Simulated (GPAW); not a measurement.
# Geometry or basis: what sets the conductance of an In chain with one Li atom in line

Aim: the conductance of an In chain with one Li atom in line after relaxation, and whether geometry, basis or functional moves it most.

Method: GPAW LCAO, PAW setups; relaxation of the junction within the symmetry of its start, lead ends held, in the first sound run; inputs show where later runs differ, in GPAW 26.7.0.

This is a report of a sequence of runs, with most program output left out.

## (1) The starting structure

The cell holds 13 atoms: 12 In and 1 Li. Its edges and angles: a = 9.000 Å, b = 9.000 Å, c = 38.206 Å, α = 90.0°, β = 90.0°, γ = 90.0°. Regions: left lead, 6 atoms (6 In); channel, 1 atom (1 Li); right lead, 6 atoms (6 In). Vacuum lies along a and b. The structure is stacked along c, and the current runs across the ab planes.

## (2) Relaxation

Transmission follows bond lengths closely, so the atoms between the held lead ends are relaxed first, within whatever symmetry the start has.

File run.py:

```python
import json
from ase import Atoms
from ase.constraints import FixAtoms
from ase.optimize import BFGS
from gpaw import GPAW, FermiDirac

device = Atoms(
    ['In', 'In', 'In', 'In', 'In', 'In', 'Li', 'In', 'In', 'In', 'In', 'In', 'In'],
    positions=[
        [4.50000, 4.50000, 1.47500],
        [4.50000, 4.50000, 4.42500],
        [4.50000, 4.50000, 7.37500],
        [4.50000, 4.50000, 10.32500],
        [4.50000, 4.50000, 13.27500],
        [4.50000, 4.50000, 16.22500],
        [4.50000, 4.50000, 19.10300],
        [4.50000, 4.50000, 21.98100],
        [4.50000, 4.50000, 24.93100],
        [4.50000, 4.50000, 27.88100],
        [4.50000, 4.50000, 30.83100],
        [4.50000, 4.50000, 33.78100],
        [4.50000, 4.50000, 36.73100]],
    cell=[[9.0, 0.0, 0.0], [0.0, 9.0, 0.0], [0.0, 0.0, 38.206]],
    pbc=True)

device.set_constraint(FixAtoms([0, 1, 2, 3, 4, 8, 9, 10, 11, 12]))
device.calc = GPAW(mode='lcao', basis='dzp', xc='PBE', h=0.18,
                   kpts={'size': (1, 1, 2), 'gamma': True},
                   symmetry={'tolerance': 1e-3, 'extra_ids': [1, 1, 1, 1, 1, 0, 0, 0, 1, 1, 1, 1, 1]},
                   occupations=FermiDirac(0.1), maxiter=250,
                   mixer=dict(beta=0.1, nmaxold=8, weight=100.0),
                   convergence=dict(density=0.0001), txt='relax.txt')
path = []
opt = BFGS(device, maxstep=0.15)
opt.attach(lambda: path.append((device.get_potential_energy(), device.positions.tolist(), device.get_forces().tolist())))
relaxed = bool(opt.run(fmax=0.05, steps=50))
json.dump(dict(relaxed=relaxed, path=path, positions=device.positions.tolist(), moments=device.get_magnetic_moments().tolist(),
               forces=device.get_forces(apply_constraint=False).tolist()), open('result.json', 'w'))
```

The run is started by

```sh
$ OMP_NUM_THREADS=1 OPENBLAS_NUM_THREADS=1 python run.py
```

Elapsed: 2.6 min, on 1 thread of Arm Neoverse V1, shared host; peak memory 1.7 GiB.

The steps of the relaxation:

| step | energy less that of the first step (eV) | largest force (eV/Å) |
| --- | --- | --- |
| 1 | 0.0000 | 0.2046 |
| 2 | -0.0012 | 0.2195 |
| 3 | -0.0124 | 0.0143 |

The atoms that moved most (Å):

| atom | dx | dy | dz | length |
| --- | --- | --- | --- | --- |
| In6 | 0.000 | 0.000 | -0.046 | 0.046 |
| In8 | 0.000 | 0.000 | 0.046 | 0.046 |

The relaxation lowered the energy of the cell by 0.0124 eV (energies extrapolated to zero smearing; the optimiser's log prints free energies). The largest force left on a free atom is 0.014 eV/Å.

## (3) Double-zeta polarised basis

Localised orbitals split the wire into layers that couple to their neighbours alone, which is what the Green's function method needs; double zeta with polarisation is the usual level for numbers.

This step: GPAW LCAO, PAW setups; Landauer transmission from Green's functions with principal layers (ASE), zero bias (GPAW 26.7.0).

File run.py:

```python
import json
import numpy as np
from ase import Atoms
from ase.transport.calculators import TransportCalculator
from gpaw import GPAW, FermiDirac
from gpaw.lcao.tools import get_lcao_hamiltonian
from scipy.linalg import eigh

# The junction with lead layers at both ends, along the third cell vector
device = Atoms(
    ['In', 'In', 'In', 'In', 'In', 'In', 'Li', 'In', 'In', 'In', 'In', 'In', 'In'],
    positions=[
        [4.50000, 4.50000, 1.47500],
        [4.50000, 4.50000, 4.42500],
        [4.50000, 4.50000, 7.37500],
        [4.50000, 4.50000, 10.32500],
        [4.50000, 4.50000, 13.27500],
        [4.50000, 4.50000, 16.17903],
        [4.50000, 4.50000, 19.10300],
        [4.50000, 4.50000, 22.02697],
        [4.50000, 4.50000, 24.93100],
        [4.50000, 4.50000, 27.88100],
        [4.50000, 4.50000, 30.83100],
        [4.50000, 4.50000, 33.78100],
        [4.50000, 4.50000, 36.73100]],
    cell=[[9.0, 0.0, 0.0], [0.0, 9.0, 0.0], [0.0, 0.0, 38.206]],
    pbc=True)

# One principal layer of the lead: the first 3 atoms of the device
lead = Atoms(
    ['In', 'In', 'In'],
    positions=[
        [4.50000, 4.50000, 1.47500],
        [4.50000, 4.50000, 4.42500],
        [4.50000, 4.50000, 7.37500]],
    cell=[[9.0, 0.0, 0.0], [0.0, 9.0, 0.0], [0.0, 0.0, 8.85]],
    pbc=True)

settings = dict(mode='lcao', basis='dzp', xc='PBE', h=0.2,
                occupations=FermiDirac(0.1), maxiter=250,
                mixer=dict(beta=0.1, nmaxold=8, weight=100.0),
                convergence=dict(density=0.0001))
energies = np.arange(-2, 2 + 1e-9, 0.025)
eta = 0.0001
n1, n2 = 1, 1
# k and -k transmit alike, so half of the mesh across the current serves
mesh = [(i, j) for i in range(n1) for j in range(n2) if (i, j) <= (-i % n1, -j % n2)]
weights = np.array([1 if (i, j) == (-i % n1, -j % n2) else 2 for i, j in mesh]) / (n1 * n2)

# [... helper functions left out ...]
fermi_lead = ground_state(lead, (1, 1, 13), 'lead.txt')
fermi_device = ground_state(device, (1, 1, 2), 'device.txt')
# [... loop over the mesh left out, but for ...]
        # Shift the lead onto the potential of the device's first layer
        shift = ((H[:, 0, 0] - H0[:, 0, 0]) / S0[0, 0]).real.mean()
# [...]
kT = 8.617333e-5 * 300
bias = [0.1, 0.2, 0.5, 1.0, 1.5, 2.0]
# [... integrals and printing left out ...]
```

Elapsed: 78 s, on 1 thread; peak memory 1.3 GiB.

Numbers from this step:

* conductance: 0.5348 G₀
* largest coupling past the next principal layer: 1.88e-6 eV
* largest misfit of the first principal layer: 0.01603 eV
* shift that aligns the lead: -0.02005 eV
* basis functions of the junction: 281
* basis functions of a principal layer: 69
* transmission at the Fermi level (one spin): 0.5467
* open channels of the lead at the Fermi level (one spin): 3

One spin. Table of transmission, zone mean by energy, zero at the Fermi level:

energy (eV), transmission, zone mean and a bar:
```
   -2.000      0.001 
   -1.900      0.000 
   -1.800      0.000 
   -1.700      0.000 
   -1.600      0.000 
   -1.500      0.000 
   -1.400      0.000 
   -1.300      0.000 
   -1.250      0.291 ###########
   -1.200      0.257 ##########
   -1.100      0.210 ########
   -1.000      0.187 #######
   -0.900      0.177 #######
   -0.800      0.172 #######
   -0.700      0.171 #######
   -0.600      0.173 #######
   -0.500      0.176 #######
   -0.400      0.181 #######
   -0.300      0.186 #######
   -0.200      0.192 #######
   -0.100      0.435 #################
    0.000      0.547 #####################
    0.025      0.548 #####################
    0.100      0.535 #####################
    0.200      0.487 ###################
    0.300      0.440 #################
    0.400      0.415 ################
    0.500      0.413 ################
    0.600      0.424 ################
    0.700      0.440 #################
    0.800      0.459 ##################
    0.900      0.479 ##################
    1.000      0.500 ###################
    1.100      0.523 ####################
    1.200      0.549 #####################
    1.300      0.579 ######################
    1.400      0.610 #######################
    1.500      0.641 #########################
    1.600      0.671 ##########################
    1.700      0.699 ###########################
    1.800      0.725 ############################
    1.900      0.753 #############################
    2.000      0.780 ##############################
```

Crossings of the lead's bands, unfolded to its shortest repeat. Open channels, zone mean against energy, zero at the Fermi level:

| energy (eV) | open channels, zone mean |
| --- | --- |
| -2.000 | 1 |
| -1.900 | 0 |
| -1.800 | 0 |
| -1.700 | 0 |
| -1.600 | 0 |
| -1.500 | 0 |
| -1.400 | 0 |
| -1.300 | 0 |
| -1.200 | 1 |
| -1.100 | 1 |
| -1.000 | 1 |
| -0.900 | 1 |
| -0.800 | 1 |
| -0.700 | 1 |
| -0.600 | 1 |
| -0.500 | 1 |
| -0.400 | 1 |
| -0.300 | 1 |
| -0.200 | 1 |
| -0.100 | 3 |
| 0.000 | 3 |
| 0.100 | 3 |
| 0.200 | 3 |
| 0.300 | 3 |
| 0.400 | 3 |
| 0.500 | 3 |
| 0.600 | 3 |
| 0.700 | 3 |
| 0.800 | 3 |
| 0.900 | 3 |
| 1.000 | 3 |
| 1.100 | 3 |
| 1.200 | 3 |
| 1.300 | 3 |
| 1.400 | 3 |
| 1.500 | 3 |
| 1.600 | 3 |
| 1.700 | 3 |
| 1.800 | 3 |
| 1.900 | 3 |
| 2.000 | 3 |

Not self-consistent under bias; the bias window is split evenly. Current through one cell, from the zero-bias transmission against bias:

| bias (V) | current through one cell, from the zero-bias transmission (μA) |
| --- | --- |
| 0.100 | 4.10 |
| 0.200 | 7.96 |
| 0.500 | 16.8 |
| 1.000 | 28.7 |
| 1.500 | 40.4 |
| 2.000 | 53.0 |

The transmission of the three most open eigenchannels by energy, zero at the Fermi level:

| energy (eV) | channel 1 | channel 2 = channel 3 |
| --- | --- | --- |
| -2.000 | 6.7e-4 | 0 |
| -1.800 | 8.3e-11 | 0 |
| -1.600 | 1.1e-10 | 0 |
| -1.400 | 2.2e-9 | 0 |
| -1.200 | 0.257 | 0 |
| -1.000 | 0.187 | 0 |
| -0.800 | 0.172 | 0 |
| -0.600 | 0.173 | 0 |
| -0.400 | 0.181 | 0 |
| -0.200 | 0.192 | 1.4e-8 |
| 0.000 | 0.206 | 0.170 |
| 0.200 | 0.222 | 0.132 |
| 0.400 | 0.240 | 0.0875 |
| 0.600 | 0.262 | 0.0806 |
| 0.800 | 0.289 | 0.0850 |
| 1.000 | 0.322 | 0.0888 |
| 1.200 | 0.362 | 0.0938 |
| 1.400 | 0.408 | 0.101 |
| 1.600 | 0.460 | 0.105 |
| 1.800 | 0.518 | 0.103 |
| 2.000 | 0.579 | 0.101 |

Couplings past the next layer reach 1.9e-6 eV, small enough to drop; the matrix elements of the cell's first layer differ from the bulk lead's by up to 0.016 eV. That layer keeps its own values in the calculation, and only beyond it is the lead taken as perfect. The Fermi levels of lead and junction count from different zeros of potential, one for each periodic cell; with both set to zero, the small remaining shift is what aligns them. By hand: G = 0.5348 × 77.48 μS = 41.4 μS, a resistance of 24.1 kΩ; at 0.1 V a linear junction would pass 4.14 μA, and the integral over the bias window gives 4.10 μA.

## (4) GPAW, szp: basis = "szp(dzp)"

One radial function a shell plus polarisation makes the matrices smaller; the question is what that costs.

Changes to run.py since step 3:

```diff
@@ -38,3 +38,3 @@
 
-settings = dict(mode='lcao', basis='dzp', xc='PBE', h=0.2,
+settings = dict(mode='lcao', basis='szp(dzp)', xc='PBE', h=0.2,
                 occupations=FermiDirac(0.1), maxiter=250,
```

It took 59 s on 1 thread; peak memory 1.2 GiB.

This step gave:

```
conductance                                    : 0.5281 G₀
largest coupling past the next principal layer : 1.86e-6 eV
largest misfit of the first principal layer    : 0.01464 eV
shift that aligns the lead                     : -0.02020 eV
basis functions of the junction                : 172
basis functions of a principal layer           : 42
transmission at the Fermi level (one spin)     : 0.5410
```

One spin. Transmission, zone mean against energy, zero at the Fermi level:

| energy (eV) | transmission, zone mean |
| --- | --- |
| -2.000 | 6.9e-11 |
| -1.900 | 2.6e-11 |
| -1.800 | 2.0e-11 |
| -1.700 | 2.3e-11 |
| -1.600 | 4.0e-11 |
| -1.500 | 1.1e-10 |
| -1.400 | 5.7e-10 |
| -1.300 | 1.8e-8 |
| -1.200 | 0.260 |
| -1.100 | 0.219 |
| -1.000 | 0.193 |
| -0.900 | 0.179 |
| -0.800 | 0.173 |
| -0.700 | 0.170 |
| -0.600 | 0.171 |
| -0.500 | 0.173 |
| -0.400 | 0.176 |
| -0.300 | 0.181 |
| -0.200 | 0.186 |
| -0.100 | 0.426 |
| 0.000 | 0.541 |
| 0.100 | 0.518 |
| 0.200 | 0.464 |
| 0.300 | 0.416 |
| 0.400 | 0.392 |
| 0.500 | 0.389 |
| 0.600 | 0.398 |
| 0.700 | 0.414 |
| 0.800 | 0.431 |
| 0.900 | 0.449 |
| 1.000 | 0.468 |
| 1.100 | 0.489 |
| 1.200 | 0.513 |
| 1.300 | 0.539 |
| 1.400 | 0.566 |
| 1.500 | 0.593 |
| 1.600 | 0.620 |
| 1.700 | 0.646 |
| 1.800 | 0.670 |
| 1.900 | 0.697 |
| 2.000 | 0.723 |

Crossings of the lead's bands, unfolded to its shortest repeat. Open channels, zone mean against energy, zero at the Fermi level:

| energy (eV) | open channels, zone mean |
| --- | --- |
| -1.400 | 0 |
| -1.200 | 1 |
| -1.000 | 1 |
| -0.800 | 1 |
| -0.600 | 1 |
| -0.400 | 1 |
| -0.200 | 1 |
| 0.000 | 3 |
| 0.200 | 3 |
| 0.400 | 3 |
| 0.600 | 3 |
| 0.800 | 3 |
| 1.000 | 3 |
| 1.200 | 3 |
| 1.400 | 3 |
| 1.600 | 3 |
| 1.800 | 3 |
| 2.000 | 3 |

Not self-consistent under bias; the bias window is split evenly. Table of current through one cell, from the zero-bias transmission by bias:

| bias (V) | current through one cell, from the zero-bias transmission (μA) |
| --- | --- |
| 0.100 | 4.05 |
| 0.200 | 7.82 |
| 0.500 | 16.4 |
| 1.000 | 27.6 |
| 1.500 | 38.7 |
| 2.000 | 50.8 |

Transmission of the three most open eigenchannels against energy, zero at the Fermi level:

| energy (eV) | channel 1 | channel 2 = channel 3 |
| --- | --- | --- |
| -1.400 | 5.7e-10 | 0 |
| -1.200 | 0.260 | 0 |
| -1.000 | 0.193 | 0 |
| -0.800 | 0.173 | 0 |
| -0.600 | 0.171 | 0 |
| -0.400 | 0.176 | 0 |
| -0.200 | 0.186 | 2.3e-9 |
| 0.000 | 0.199 | 0.171 |
| 0.200 | 0.215 | 0.124 |
| 0.400 | 0.235 | 0.0786 |
| 0.600 | 0.258 | 0.0702 |
| 0.800 | 0.286 | 0.0722 |
| 1.000 | 0.320 | 0.0740 |
| 1.200 | 0.360 | 0.0766 |
| 1.400 | 0.405 | 0.0803 |
| 1.600 | 0.456 | 0.0820 |
| 1.800 | 0.511 | 0.0800 |
| 2.000 | 0.568 | 0.0776 |

The conductance, 0.528 G₀, lies 1.3 % below that of the dzp run.

## (5) Minimal basis

One function for each valence shell of the setup, as for a first survey of a large system.

Changes to run.py since step 4:

```diff
@@ -38,3 +38,3 @@
 
-settings = dict(mode='lcao', basis='szp(dzp)', xc='PBE', h=0.2,
+settings = dict(mode='lcao', basis='sz(dzp)', xc='PBE', h=0.2,
                 occupations=FermiDirac(0.1), maxiter=250,
```

It took 35 s on 1 thread; peak memory 1.1 GiB.

This step gave:

```yaml
conductance: 0.5504 G₀
largest_coupling_past_the_next_principal_layer: 1.93e-6 eV
largest_misfit_of_the_first_principal_layer: 0.02439 eV
shift_that_aligns_the_lead: -0.01755 eV
basis_functions_of_the_junction: 109
basis_functions_of_a_principal_layer: 27
transmission_at_the_fermi_level_one_spin: 0.5554
```

The conductance, 0.550 G₀, lies 2.9 % above that of the dzp run.

## (6) RPBE in the dzp basis: xc = "RPBE"

Back in the dzp basis, the functional changes from PBE to RPBE, to set the spread between functionals beside that between bases.

Changes to run.py since step 5:

```diff
@@ -38,3 +38,3 @@
 
-settings = dict(mode='lcao', basis='sz(dzp)', xc='PBE', h=0.2,
+settings = dict(mode='lcao', basis='dzp', xc='RPBE', h=0.2,
                 occupations=FermiDirac(0.1), maxiter=250,
```

Run time: 91 s. Hardware: 1 thread; peak memory 1.3 GiB.

This step gave:

```yaml
conductance: 0.5223 G₀
largest_coupling_past_the_next_principal_layer: 1.88e-6 eV
largest_misfit_of_the_first_principal_layer: 0.01734 eV
shift_that_aligns_the_lead: -0.02163 eV
basis_functions_of_the_junction: 281
basis_functions_of_a_principal_layer: 69
transmission_at_the_fermi_level_one_spin: 0.5338
```

One spin. The transmission, zone mean by energy, zero at the Fermi level:

energy (eV), transmission, zone mean and a bar:
```
   -2.000      0.003 
   -1.900      0.000 
   -1.800      0.000 
   -1.700      0.000 
   -1.600      0.000 
   -1.500      0.000 
   -1.400      0.000 
   -1.300      0.096 ####
   -1.275      0.305 ############
   -1.200      0.251 ##########
   -1.100      0.203 ########
   -1.000      0.181 #######
   -0.900      0.171 #######
   -0.800      0.167 ######
   -0.700      0.166 ######
   -0.600      0.167 ######
   -0.500      0.170 #######
   -0.400      0.174 #######
   -0.300      0.179 #######
   -0.200      0.185 #######
   -0.100      0.422 ################
    0.000      0.534 ####################
    0.025      0.535 #####################
    0.100      0.524 ####################
    0.200      0.479 ##################
    0.300      0.434 #################
    0.400      0.410 ################
    0.500      0.408 ################
    0.600      0.420 ################
    0.700      0.438 #################
    0.800      0.458 ##################
    0.900      0.478 ##################
    1.000      0.500 ###################
    1.100      0.523 ####################
    1.200      0.550 #####################
    1.300      0.580 ######################
    1.400      0.611 #######################
    1.500      0.643 #########################
    1.600      0.672 ##########################
    1.700      0.700 ###########################
    1.800      0.727 ############################
    1.900      0.754 #############################
    2.000      0.781 ##############################
```

The conductance, 0.522 G₀, lies 2.3 % below that of the dzp run.

## (7) Without the relaxation: geometry = "as built"

The dzp basis with PBE on the structure as first built shows what the relaxation was worth.

Changes to run.py since step 6:

```diff
@@ -17,5 +17,5 @@
         [4.50000, 4.50000, 13.27500],
-        [4.50000, 4.50000, 16.17903],
+        [4.50000, 4.50000, 16.22500],
         [4.50000, 4.50000, 19.10300],
-        [4.50000, 4.50000, 22.02697],
+        [4.50000, 4.50000, 21.98100],
         [4.50000, 4.50000, 24.93100],
@@ -38,3 +38,3 @@
 
-settings = dict(mode='lcao', basis='dzp', xc='RPBE', h=0.2,
+settings = dict(mode='lcao', basis='dzp', xc='PBE', h=0.2,
                 occupations=FermiDirac(0.1), maxiter=250,
```

Wall time 70 s (1 thread); peak memory 1.3 GiB.

Numbers from this step:

```
conductance                                 : 0.6149 G₀
largest misfit of the first principal layer : 0.01476 eV
shift that aligns the lead                  : -0.01915 eV
transmission at the Fermi level (one spin)  : 0.6297
```

One spin. Transmission, zone mean against energy, zero at the Fermi level:

| energy (eV) | transmission, zone mean |
| --- | --- |
| -2.000 | 6.5e-4 |
| -1.900 | 2.2e-10 |
| -1.800 | 8.0e-11 |
| -1.700 | 7.0e-11 |
| -1.600 | 1.1e-10 |
| -1.500 | 3.0e-10 |
| -1.400 | 2.2e-9 |
| -1.300 | 1.1e-6 |
| -1.250 | 0.306 |
| -1.200 | 0.265 |
| -1.100 | 0.213 |
| -1.000 | 0.190 |
| -0.900 | 0.179 |
| -0.800 | 0.176 |
| -0.700 | 0.175 |
| -0.600 | 0.178 |
| -0.500 | 0.182 |
| -0.400 | 0.187 |
| -0.300 | 0.193 |
| -0.200 | 0.199 |
| -0.100 | 0.473 |
| 0.000 | 0.630 |
| 0.050 | 0.640 |
| 0.100 | 0.636 |
| 0.200 | 0.588 |
| 0.300 | 0.532 |
| 0.400 | 0.498 |
| 0.500 | 0.490 |
| 0.600 | 0.497 |
| 0.700 | 0.511 |
| 0.800 | 0.525 |
| 0.900 | 0.538 |
| 1.000 | 0.552 |
| 1.100 | 0.568 |
| 1.200 | 0.586 |
| 1.300 | 0.607 |
| 1.400 | 0.629 |
| 1.500 | 0.651 |
| 1.600 | 0.670 |
| 1.700 | 0.688 |
| 1.800 | 0.704 |
| 1.900 | 0.723 |
| 2.000 | 0.742 |

The conductance, 0.615 G₀, lies 15 % above that of the dzp run.

## (8) All levels side by side

Times are for 1 thread of Arm Neoverse V1, shared host. The runs compared:

| no. | run | conductance (G₀) | time | memory (GiB) |
| --- | --- | --- | --- | --- |
| 1 | dzp | 0.5348 | 78 s | 1.3 |
| 2 | szp | 0.5281 | 59 s | 1.2 |
| 3 | sz | 0.5504 | 35 s | 1.1 |
| 4 | dzp RPBE | 0.5223 | 91 s | 1.3 |
| 5 | asbuilt | 0.6149 | 70 s | 1.3 |

[end of part 1 of 2]

[Logs are printed without paths, hosts, clocks, repeated set-up lines and the standing remarks that a program may print on its own settings, such as how far it seeks lower states.]

[Hosts, paths, dates, database ids (printed as entryN), source tags and the programs' standing remarks are cut or masked in the printed files.]
